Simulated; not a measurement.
## Simulated STM of Cu(100)-p(2x2)-Au, bridge site

The cell holds 17 atoms: 16 Cu and 1 Au. Cell: a = 5.105 Å, b = 5.105 Å, c = 24.832 Å, α = 90.0°, β = 90.0°, γ = 90.0°. Vacuum lies along c.

```yaml
method: plane-wave DFT, PBE, built-in PAW; Tersoff-Hamann images (and 3 further levels or steps)
program: unnamed code
settings_of_one_run: cutoff 420 eV, 12×12×1 k-mesh, Fermi-Dirac occupations, smearing width 0.05 eV, surface Cu(100)-p(2x2)-Au, bridge site, biases (-0.05, -0.4, -1.2, 0.05, 0.4, 1.2) V, heights (3, 4.5) Å, PAW set soft 2
cost: 6 runs, 17 min in all on 4 threads of Intel Xeon Platinum 8488C (Sapphire Rapids), shared host (the runs of this entry)
notes: The program’s warnings: published levels not confirmed and xc potential rough in thin density. Windows of 0.1 eV or less hold few states of the mesh, so their images are sensitive to sampling. The in-plane cell was held at the value typed in, not relaxed. Spin-orbit coupling is left out, which matters for the bands of elements this heavy.
work_function: 4.63 eV
filled_states_sample_bias_minus_0p05_v_setpoint_the_mean_density_at_3_a: corrugation 1.8 Å, highest over Au
filled_states_sample_bias_minus_0p05_v_setpoint_the_mean_density_at_4p5_a: corrugation 1.1 Å, highest over Au
filled_states_sample_bias_minus_0p4_v_setpoint_the_mean_density_at_3_a: corrugation 1.7 Å, highest over Au
filled_states_sample_bias_minus_0p4_v_setpoint_the_mean_density_at_4p5_a: corrugation 0.97 Å, highest over Au
filled_states_sample_bias_minus_1p2_v_setpoint_the_mean_density_at_3_a: corrugation 1.7 Å, highest over Au
filled_states_sample_bias_minus_1p2_v_setpoint_the_mean_density_at_4p5_a: corrugation 0.90 Å, highest over Au
empty_states_sample_bias_plus_0p05_v_setpoint_the_mean_density_at_3_a: corrugation 1.1 Å, highest over Au
empty_states_sample_bias_plus_0p05_v_setpoint_the_mean_density_at_4p5_a: corrugation 0.61 Å, highest over Au
empty_states_sample_bias_plus_0p4_v_setpoint_the_mean_density_at_3_a: corrugation 1.7 Å, highest over Au
empty_states_sample_bias_plus_0p4_v_setpoint_the_mean_density_at_4p5_a: corrugation 1.0 Å, highest over Au
empty_states_sample_bias_plus_1p2_v_setpoint_the_mean_density_at_3_a: corrugation 1.6 Å, highest over Au
empty_states_sample_bias_plus_1p2_v_setpoint_the_mean_density_at_4p5_a: corrugation 0.80 Å, highest over Au
```

The bright spots lie over Au in the filled states and over Au in the empty states, with corrugations from 0.61 to 1.8 Å. Between 3 and 5 Å the density falls as exp(−2κz) with κ from 1.06 to 1.24 Å⁻¹, so the current drops by a factor of 8.4 to 12 per ångström.

[Logs are printed without paths, hosts, clocks, repeated set-up lines and the standing remarks that a program may print on its own settings, such as how far it seeks lower states.]

[Hosts, paths, dates, database ids (printed as entryN), source tags and the programs' standing remarks are cut or masked in the printed files.]
